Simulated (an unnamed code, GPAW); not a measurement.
# Screening of a field by 1T-HgBrI monolayer

Aim: the dipole that a field along the normal induces in 1T-HgBrI monolayer.

Main program and level: GPAW 26.7.0 and the unnamed code; unnamed-code plane waves; layer without images along its normal, relaxation of atoms and in-plane cell, in the first sound run; inputs show where later runs differ.

## Step 1: The structure

The cell holds 3 atoms: 1 I, 1 Hg and 1 Br. Cell: a = 3.576 Å, b = 3.576 Å, c = 17.047 Å, α = 90.0°, β = 90.0°, γ = 120.0°. Vacuum lies along c.

## Step 2: Relaxation

The atoms are relaxed first, since the surface dipole, and with it the work function, follows the positions of the outer layers.

input.yaml

```yaml
crystal:
  lattice:
    - [3.575914, 0.0, 0.0]
    - [-1.787957, 3.0968323657, 0.0]
    - [0.0, 0.0, 17.0467907673]
  atoms:
    - { symbol: I, position: [0.6666666667, 0.3333333333, 0.4106344763] }
    - { symbol: Hg, position: [0.0, 0.0, 0.5093979351] }
    - { symbol: Br, position: [0.3333333333, 0.6666666667, 0.5893655237] }
  periodic: [true, true, false]
kpoints:
  mp_grid: { grid: [9, 9, 1] }
hamiltonian:
  xc: pbe
scf:
  occupations: { method: fermi_dirac, width: 0.05 }
relax:
  f_tol: 0.01
  max_steps: 90
  cell: {}
```

Command:

```sh
$ dft run input.yaml --threads 4 --pin off --max-ram 8192MiB --backend cpu --events-out ev --progress --plain --runs-dir out
```

Numbers of over 12 decimals in the logs are rounded to 6 here.

What it wrote:

```text
Warning: crystal.periodic: the lattice vector that does not repeat stood 0.000° off the slab's normal, 17.047 Å along it as the deck builds it. The run solves the slab on a vector along the normal, 29.894 Å long, with every atom where it was (on the deck's vector they left 14.00 Å outside them, and the widest stretch free of ions among them is 1.68 Å). A fractional position that the run reports is one of the run's ce [...]
crystal.periodic: the lattice vector that does not repeat stood 0.000° off the slab's normal, 17.047 Å along it as the deck builds it. The run solves the slab on a vector along the normal, 29.894 Å long, with every atom where it was (on the deck's vector they left 14.00 Å outside them, and the widest stretch free of ions among them is 1.68 Å). A fractional position that the run reports is one of the run's cell, which [...]
Engine: dft, x86_64-unknown-linux-gnu
Pseudopotentials: kind: paw
Pseudopotential: I, paw, valence charge 17, recommended cutoff 420 eV (normal), I.paw
Pseudopotential: Hg, paw, valence charge 20, recommended cutoff 420 eV (normal), Hg.paw
Pseudopotential: Br, paw, valence charge 7, recommended cutoff 420 eV (normal), Br.paw
Functional definition: PBE
  parameter kappa = 0.804
  parameter beta = 0.066725
  exchange = pbe_x(kappa = kappa, mu = beta*pi^2/3)
  correlation = pbe_c(beta = beta)
Crystal: 3 atoms, lattice volume = 331.042 Å³
Basis set: ecut = 420 eV, 6357 PW (Γ), exchange–correlation on 48×48×400 points (8 copies of the dense FFT grid, shifted against one another)
Bands: 27, of which v1, the nominal top of the filled ones, is band 22 counted from 1 (21 counted from 0)
Symmetry: 6 space group operations
Space group: P3m1 (ITA 156), of the structure as read, at distance tolerance 6.9e-5 Å
k-points: 12 of 81 (time reversal used)
Non-local potential: I, projectors of the file, l = 0: 2, l = 1: 2, l = 2: 2, l = 3: 2
Non-local potential: Hg, projectors of the file, l = 0: 3, l = 1: 2, l = 2: 2, l = 3: 1
Non-local potential: Br, projectors of the file, l = 0: 2, l = 1: 2, l = 2: 2
PAW form: soft (Blöchl's): semilocal exchange-correlation on the pseudo side does not see the compensation charge
PAW one-centre angular grid: I, 590 points (default); XC on 64 Gauss nodes
PAW one-centre angular grid: Hg, 590 points (default); XC on 64 Gauss nodes
PAW one-centre angular grid: Br, 110 points (default); XC on 64 Gauss nodes
Initial density: superposition of atomic densities (neutral atoms: chi_scale 0, normalization atom), corrected by the library's trained network
Initial wavefunctions: pseudopotential atomic-orbital guess
Functional: x = pbe(κ = 0.804, μ = 0.219515), c = pbe(β = 0.066725)
SCF iter   1: F=—  HF=-24107.269639 eV  |F-HF|=—  |Δ(HF+E_count)|=         —  Δρ=1.10e-3  dr2=8.71e-3  ethr=1.77e-3  ⟨swp⟩=20.8  Hψ=3014  notcnv=0
preconditioner: auto → Resta (q_TF=auto, 1.949 Å⁻¹)  ε∞=1.7  [insulator: Δε(μ)=1.168 eV  Ē_g=12.150 eV  σ=0.050 eV  W_gap=1.00  n_scr=18 (ndim 8)  ℏωp=10.4 eV  f_vac=0.768  D(μ)=0.00/eV (n_scr^D=0)  ε∞_Penn≈1.7  vacuum switching on, ρ_ref=1.1e-2 e/Å³]
SCF iter   2: F=—  HF=-24107.274588 eV  |F-HF|=—  |Δ(HF+E_count)|=   4.95e-3  Δρ=6.61e-4  dr2=8.75e-3  ethr=1.98e-5  ⟨swp⟩=4.0  Hψ=1024  notcnv=0  defer=7
SCF iter   3: F=—  HF=-24107.273645 eV  |F-HF|=—  |Δ(HF+E_count)|=   9.43e-4  Δρ=3.93e-4  dr2=8.97e-4  ethr=1.98e-5  ⟨swp⟩=3.4  Hψ=533  notcnv=0  defer=7
SCF iter   4: F=—  HF=-24107.273834 eV  |F-HF|=—  |Δ(HF+E_count)|=   1.89e-4  Δρ=1.64e-4  dr2=9.90e-5  ethr=2.04e-6  ⟨swp⟩=3.5  Hψ=715  notcnv=0  defer=7
SCF iter   5: F=—  HF=-24107.273838 eV  |F-HF|=—  |Δ(HF+E_count)|=   4.66e-6  Δρ=6.80e-5  dr2=1.18e-5  ethr=2.25e-7  ⟨swp⟩=3.8  Hψ=744  notcnv=0  defer=7
SCF iter   6: F=—  HF=-24107.273853 eV  |F-HF|=—  |Δ(HF+E_count)|=   1.44e-5  Δρ=1.81e-5  dr2=1.45e-6  ethr=2.67e-8  ⟨swp⟩=2.9  Hψ=699  notcnv=0  defer=7
SCF iter   7: F=-24107.273854 eV  HF=-24107.273854 eV  |F-HF|=2.36e-7  |Δ(HF+E_count)|=   7.66e-7  Δρ=6.07e-6  dr2=9.42e-8  ethr=2.27e-10  ⟨swp⟩=6.3  Hψ=1971  notcnv=0
SCF 1 converged in 7 iterations: F = -24107.273854 eV  dr2 = 9.42e-8
  greatest PAW one-centre occupation: 1.000 electrons in one spin orbital (limit 2), on the Hg atom at site 1 (counted from 0), in its partial waves of l = 0
relax step   1: F+E_penalty+E_count = -24107.27385381 eV  Δ(F+E_penalty+E_count) = +0.000e0 eV  max|allowed force component| = 5.334e0 eV/Å  Δτ_max = 0.0000 Å  P = +27.260 N/m  Ω = 331.042 Å³  fix = [c, alpha, beta]  reactions: c +0.000 N/m  (7 SCF iters, dr2 threshold 1.00e-7 eV, accepted)
Crystal: 3 atoms, lattice volume = 341.891 Å³
Basis set: ecut = 420 eV, 6603 PW (Γ), exchange–correlation on 48×48×400 points (8 copies of the dense FFT grid, shifted against one another)
Initial density: handed on by an earlier stage of this run
Initial wavefunctions: those handed on with the density
iter 1 solved again at ethr=5.65e-5 eV; its pass at ethr=3.10e-3 eV (dr2=2.48e-2 eV) is discarded
SCF iter   1: F=—  HF=-24109.060937 eV  |F-HF|=—  |Δ(HF+E_count)|=         —  Δρ=3.15e-3  dr2=2.52e-2  ethr=5.65e-5  ⟨swp⟩=3.4  Hψ=2777  notcnv=0
preconditioner: auto → Resta (q_TF=auto, 1.939 Å⁻¹)  ε∞=1.8  [insulator: Δε(μ)=0.738 eV  Ē_g=11.507 eV  σ=0.050 eV  W_gap=1.00  n_scr=18 (ndim 8)  ℏωp=10.2 eV  f_vac=0.756  D(μ)=0.00/eV (n_scr^D=0)  ε∞_Penn≈1.8  vacuum switching on, ρ_ref=9.6e-3 e/Å³]
SCF iter   2: F=—  HF=-24109.055865 eV  |F-HF|=—  |Δ(HF+E_count)|=   5.07e-3  Δρ=1.51e-3  dr2=5.67e-3  ethr=5.65e-5  ⟨swp⟩=3.1  Hψ=691  notcnv=0  defer=3
SCF iter   3: F=—  HF=-24109.056311 eV  |F-HF|=—  |Δ(HF+E_count)|=   4.46e-4  Δρ=7.02e-4  dr2=8.03e-3  ethr=1.29e-5  ⟨swp⟩=3.6  Hψ=761  notcnv=0  defer=3
SCF iter   4: F=—  HF=-24109.055513 eV  |F-HF|=—  |Δ(HF+E_count)|=   7.98e-4  Δρ=2.69e-4  dr2=4.29e-4  ethr=1.29e-5  ⟨swp⟩=3.1  Hψ=549  notcnv=0  defer=3
SCF iter   5: F=—  HF=-24109.055544 eV  |F-HF|=—  |Δ(HF+E_count)|=   3.12e-5  Δρ=8.18e-5  dr2=2.83e-5  ethr=9.74e-7  ⟨swp⟩=3.1  Hψ=556  notcnv=0  defer=3
SCF iter   6: F=—  HF=-24109.055518 eV  |F-HF|=—  |Δ(HF+E_count)|=   2.62e-5  Δρ=2.35e-5  dr2=3.08e-6  ethr=6.43e-8  ⟨swp⟩=3.2  Hψ=659  notcnv=0  defer=3
SCF iter   7: F=—  HF=-24109.055519 eV  |F-HF|=—  |Δ(HF+E_count)|=   5.42e-7  Δρ=7.95e-6  dr2=5.06e-7  ethr=7.00e-9  ⟨swp⟩=2.8  Hψ=617  notcnv=0  defer=3
SCF iter   8: F=-24109.055519 eV  HF=-24109.055519 eV  |F-HF|=1.23e-8  |Δ(HF+E_count)|=   1.75e-8  Δρ=2.80e-6  dr2=2.51e-8  ethr=6.82e-10  ⟨swp⟩=7.1  Hψ=1424  notcnv=0
SCF 2 converged in 8 iterations: F = -24109.055519 eV  dr2 = 2.51e-8
[...]
SCF 3 converged in 7 iterations: F = -24109.964854 eV  dr2 = 1.09e-7
relax step   3: F+E_penalty+E_count = -24109.96485380 eV  Δ(F+E_penalty+E_count) = -9.093e-1 eV  max|allowed force component| = 9.692e-1 eV/Å  Δτ_max = 0.0494 Å  P = +7.362 N/m  Ω = 375.995 Å³  energy of the carried Pulay correction = -2.406e-3 eV  fix = [c, alpha, beta]  reactions: c +0.000 N/m  (7 SCF iters, dr2 threshold 3.00e-7 eV, accepted)
[... from here on, the SCF cycles and remarks between the steps are left out ...]
relax step   4: F+E_penalty+E_count = -24110.32805506 eV  Δ(F+E_penalty+E_count) = -3.632e-1 eV  max|allowed force component| = 3.152e-1 eV/Å  Δτ_max = 0.0117 Å  P = +3.112 N/m  Ω = 410.610 Å³  energy of the carried Pulay correction = -4.061e-3 eV  fix = [c, alpha, beta]  reactions: c +0.000 N/m  (7 SCF iters, dr2 threshold 3.00e-7 eV, accepted)
relax step   5: F+E_penalty+E_count = -24110.43662381 eV  Δ(F+E_penalty+E_count) = -1.086e-1 eV  max|allowed force component| = 7.460e-2 eV/Å  Δτ_max = 0.0488 Å  P = +0.313 N/m  Ω = 445.152 Å³  energy of the carried Pulay correction = -5.568e-3 eV  fix = [c, alpha, beta]  reactions: c +0.000 N/m  (7 SCF iters, dr2 threshold 3.00e-7 eV, accepted)
relax step   6: F+E_penalty+E_count = -24110.43781107 eV  Δ(F+E_penalty+E_count) = -1.187e-3 eV  max|allowed force component| = 3.809e-2 eV/Å  Δτ_max = 0.0035 Å  P = +0.001 N/m  Ω = 448.780 Å³  energy of the carried Pulay correction = -5.719e-3 eV  fix = [c, alpha, beta]  reactions: c +0.000 N/m  (6 SCF iters, dr2 threshold 3.00e-7 eV, accepted)
relax step   7: F+E_penalty+E_count = -24110.43795796 eV  Δ(F+E_penalty+E_count) = -1.469e-4 eV  max|allowed force component| = 1.559e-2 eV/Å  Δτ_max = 0.0061 Å  P = +0.011 N/m  Ω = 448.478 Å³  energy of the carried Pulay correction = -5.707e-3 eV  fix = [c, alpha, beta]  reactions: c +0.000 N/m  (7 SCF iters, dr2 threshold 9.07e-8 eV, accepted)
relax step   8: F+E_penalty+E_count = -24110.43798497 eV  Δ(F+E_penalty+E_count) = -2.701e-5 eV  max|allowed force component| = 5.995e-3 eV/Å  Δτ_max = 0.0036 Å  P = -0.007 N/m  Ω = 448.383 Å³  energy of the carried Pulay correction = -5.703e-3 eV  fix = [c, alpha, beta]  reactions: c -0.000 N/m  (6 SCF iters, dr2 threshold 1.52e-8 eV, accepted)
relax step   9: F+E_penalty+E_count = -24110.48251240 eV  Δ(F+E_penalty+E_count) = -4.453e-2 eV  max|allowed force component| = 7.088e-3 eV/Å  Δτ_max = 0.0000 Å  P = +0.831 N/m  Ω = 448.383 Å³  fix = [c, alpha, beta]  reactions: c +0.000 N/m  stress off target by 8.31e-1 N/m on what of the cell is left free  SCF on the basis re-selected at this cell (its energy is not comparable with the rows above)  (10 SCF iters)
relax step  10: F+E_penalty+E_count = -24110.49816198 eV  Δ(F+E_penalty+E_count) = -1.565e-2 eV  max|allowed force component| = 1.304e-2 eV/Å  Δτ_max = 0.0326 Å  P = +0.377 N/m  Ω = 461.274 Å³  energy of the carried Pulay correction = -4.250e-4 eV  fix = [c, alpha, beta]  reactions: c +0.000 N/m  (6 SCF iters, dr2 threshold 3.00e-7 eV, accepted)
relax step  11: F+E_penalty+E_count = -24110.50187272 eV  Δ(F+E_penalty+E_count) = -3.711e-3 eV  max|allowed force component| = 7.235e-4 eV/Å  Δτ_max = 0.0217 Å  P = +0.028 N/m  Ω = 471.328 Å³  energy of the carried Pulay correction = -7.598e-4 eV  fix = [c, alpha, beta]  reactions: c +0.000 N/m  (6 SCF iters, dr2 threshold 2.09e-7 eV, accepted)
iter 1 solved again at ethr=1.60e-6 eV; its pass at ethr=3.10e-3 eV (dr2=7.04e-4 eV) is discarded
SCF iter   1: F=—  HF=-24110.486838 eV  |F-HF|=—  |Δ(HF+E_count)|=         —  Δρ=2.85e-4  dr2=1.19e-5  ethr=1.60e-6  ⟨swp⟩=4.5  Hψ=3605  notcnv=0
preconditioner: auto → Resta (q_TF=auto, 1.838 Å⁻¹)  ε∞=1.7  [insulator: Δε(μ)=1.659 eV  Ē_g=10.475 eV  σ=0.050 eV  W_gap=1.00  n_scr=58 (ndim 8)  ℏωp=8.7 eV  f_vac=0.767  D(μ)=0.00/eV (n_scr^D=0)  ε∞_Penn≈1.7  vacuum switching on, ρ_ref=8.0e-3 e/Å³]
SCF iter   2: F=—  HF=-24110.497315 eV  |F-HF|=—  |Δ(HF+E_count)|=   1.05e-2  Δρ=1.42e-4  dr2=2.83e-6  ethr=2.71e-8  ⟨swp⟩=3.6  Hψ=775  notcnv=0
SCF iter   3: F=—  HF=-24110.501672 eV  |F-HF|=—  |Δ(HF+E_count)|=   4.36e-3  Δρ=4.48e-5  dr2=1.41e-6  ethr=6.44e-9  ⟨swp⟩=3.3  Hψ=662  notcnv=0
SCF iter   4: F=—  HF=-24110.502385 eV  |F-HF|=—  |Δ(HF+E_count)|=   7.14e-4  Δρ=1.43e-5  dr2=1.79e-6  ethr=3.20e-9  ⟨swp⟩=2.8  Hψ=559  notcnv=0
SCF iter   5: F=—  HF=-24110.502479 eV  |F-HF|=—  |Δ(HF+E_count)|=   9.38e-5  Δρ=5.15e-6  dr2=5.83e-8  ethr=3.20e-9  ⟨swp⟩=2.3  Hψ=424  notcnv=0
SCF iter   6: F=—  HF=-24110.502501 eV  |F-HF|=—  |Δ(HF+E_count)|=   2.17e-5  Δρ=1.44e-6  dr2=5.05e-9  ethr=1.32e-10  ⟨swp⟩=3.3  Hψ=576  notcnv=0
SCF iter   7: F=—  HF=-24110.502504 eV  |F-HF|=—  |Δ(HF+E_count)|=   3.36e-6  Δρ=3.57e-7  dr2=4.25e-10  ethr=1.15e-11  ⟨swp⟩=3.1  Hψ=635  notcnv=0
SCF iter   8: F=—  HF=-24110.502504 eV  |F-HF|=—  |Δ(HF+E_count)|=   2.31e-7  Δρ=9.29e-8  dr2=4.54e-11  ethr=1.00e-12  ⟨swp⟩=3.4  Hψ=718  notcnv=0
SCF iter   9: F=-24110.502504 eV  HF=-24110.502504 eV  |F-HF|=6.40e-9  |Δ(HF+E_count)|=   9.90e-9  Δρ=2.79e-8  dr2=2.79e-12  ethr=1.00e-12  ⟨swp⟩=8.7  Hψ=1743  notcnv=0
SCF 12 converged in 9 iterations: F = -24110.502504 eV  dr2 = 2.79e-12
relax step  12: F+E_penalty+E_count = -24110.50250447 eV  Δ(F+E_penalty+E_count) = -6.317e-4 eV  max|allowed force component| = 6.344e-4 eV/Å  Δτ_max = 0.0000 Å  P = +0.022 N/m  Ω = 471.328 Å³  fix = [c, alpha, beta]  reactions: c +0.000 N/m  stress off target by 2.18e-2 N/m on what of the cell is left free  SCF on the basis re-selected at this cell (its energy is not comparable with the rows above)  (9 SCF iters)
basis re-selected at this cell: Δ(F+E_penalty+E_count) = -6.317e-4 eV, ΔP = -0.006 N/m vs the last step (what re-selecting the basis moved, of the pressure what is left beyond the Pulay correction that the steps carried, after the strain that the cell walked since its last selection, with what the two solves' SCF thresholds leave and, on support functions, any second-order correction that the steps lacked; it is no m [...]
SCF converged after 9 iterations
Free energy (F): -24110.502504 eV
Harris-Foulkes:  -24110.502504 eV  (|F-HF|=6.40e-9)
Internal energy: -24110.502504 eV  (E = F + TS)
E sigma→0 (E₀):  -24110.502504 eV
Entropy (-TS):   -0.000000 eV (-0.000 meV/atom)
Fermi energy:    -5.576600 eV
--- Per-component energies (eV) ---
  E_band       = -1447.739308
  E_kinetic    = 922.309869
  E_local      = -72020.163786  (includes V_loc(G=0)·N_el)
  E_nonlocal   = 53.543913
  E_hartree    = 35477.695627
  E_xc         = -610.164893
  E_vxc        = -490.716814  (∫ρ·V_xc dr)
  E_paw        = -17007.140023  (= ΣΔE_a)
  E_vpaw       = -868.104635  (= ΣTr[D̂ρ^β])
  E_aug_tail   = 0.000936  (compensation charges beyond the density's cutoff)
  E_ewald      = 29073.415852
  E_smearing   = -0.000000  (= −TS)
  E_closure    = -0.000000  (closes the sum)
  Σ components = -24110.502504   (vs F -24110.502504, Δ=0.00e0)
--- Forces (eV/Å), atoms counted from 1 ---
  atom   1  I     -0.00000000    -0.00000000    -0.00012547
  atom   2  Hg    -0.00000000    -0.00000000    -0.00050875
  atom   3  Br     0.00000000     0.00000000     0.00063449
  max |Σ_I F_I| component: 2.79e-7 eV/Å
--- 2D stress c σ (N/m, compression-positive) ---
        0.021791      -0.000000      -0.000000
        0.000000       0.021791      -0.000000
       -0.000000      -0.000000       0.000000
  P = ½ c Tr σ = 0.0218 N/m
--- Relaxed structure (10 steps of the walk, 10 accepted, 2 SCFs on fresh bases) ---
  F+E_penalty+E_count = -24110.50250447 eV   max|allowed force component| = 6.344e-4 eV/Å   (the final SCF, on the basis selected at the relaxed cell)
  cell:  # Å, volume = 471.3281 Å³
    - [4.266850, 0.0, 0]
    - [-2.133425, 3.695200, 0]
    - [0, 0, 29.893582]
  atoms:
    - { symbol: I, position: [0.666667, 0.333333, 0.230324] }
    - { symbol: Hg, position: [-1.9234617397867406e-19, -3.8469234795734986e-19, 0.289407] }
    - { symbol: Br, position: [0.333333, 0.666667, 0.341002] }
```

Wall time 24 s (4 threads of AMD EPYC 9R14 (Zen 4), shared host); peak memory 0.83 GiB.

The steps of the relaxation:

```
step  energy less that of the first step (eV)  largest force component (eV/Å)  volume (Å³)
   1                                   0.0000                          5.3342       331.04
   2                                  -1.7817                          2.4844       341.89
   3                                  -2.6910                          0.9692       376.00
   4                                  -3.0542                          0.3152       410.61
   5                                  -3.1628                          0.0746       445.15
   6                                  -3.1640                          0.0381       448.78
   7                                  -3.1641                          0.0156       448.48
   8                                  -3.1641                          0.0060       448.38
  9*                                  -3.2087                          0.0071       448.38
  10                                  -3.2243                          0.0130       461.27
  11                                  -3.2280                          0.0007       471.33
 12*                                  -3.2287                          0.0006       471.33
```

Relaxation steps marked * repeat the geometry before them on a plane-wave basis chosen anew for their cell, so energy and pressure can jump there.

The run keeps the 6 symmetry operations that it works with, so distortions that break them were not tested.

```
cell as run  before  after   change
      a (Å)   3.576  4.267  +19.3 %
      b (Å)   3.576  4.267  +19.3 %
```

The atoms that moved most (Å, along periodic axes as changes of fractional coordinates times the final cell, across vacuum about the mean position):

```
atom     dx     dy      dz  length
 Br3  0.000  0.000   0.147   0.147
  I1  0.000  0.000  -0.115   0.115
 Hg2  0.000  0.000  -0.032   0.032
```

Final coordinates:

```xyz
3
Lattice="4.2668 0.0000 0.0000 -2.1334 3.6952 0.0000 0.0000 0.0000 29.8936" Properties=species:S:1:pos:R:3
I     2.1334    1.2317    6.8852
Hg    0.0000    0.0000    8.6514
Br    0.0000    2.4635   10.1938
```

This step gave:

- free energy: -24110.5025 eV
- gap by band count: 1.662 eV
- symmetry operations: 6

The relaxation lowered the energy of the cell by 3.23 eV.

(Part 1 of 3 ends here.)

[Logs are printed without paths, hosts, clocks, repeated set-up lines and the standing remarks that a program may print on its own settings, such as how far it seeks lower states.]

[Hosts, paths, dates, database ids (printed as entryN), source tags and the programs' standing remarks are cut or masked in the printed files.]
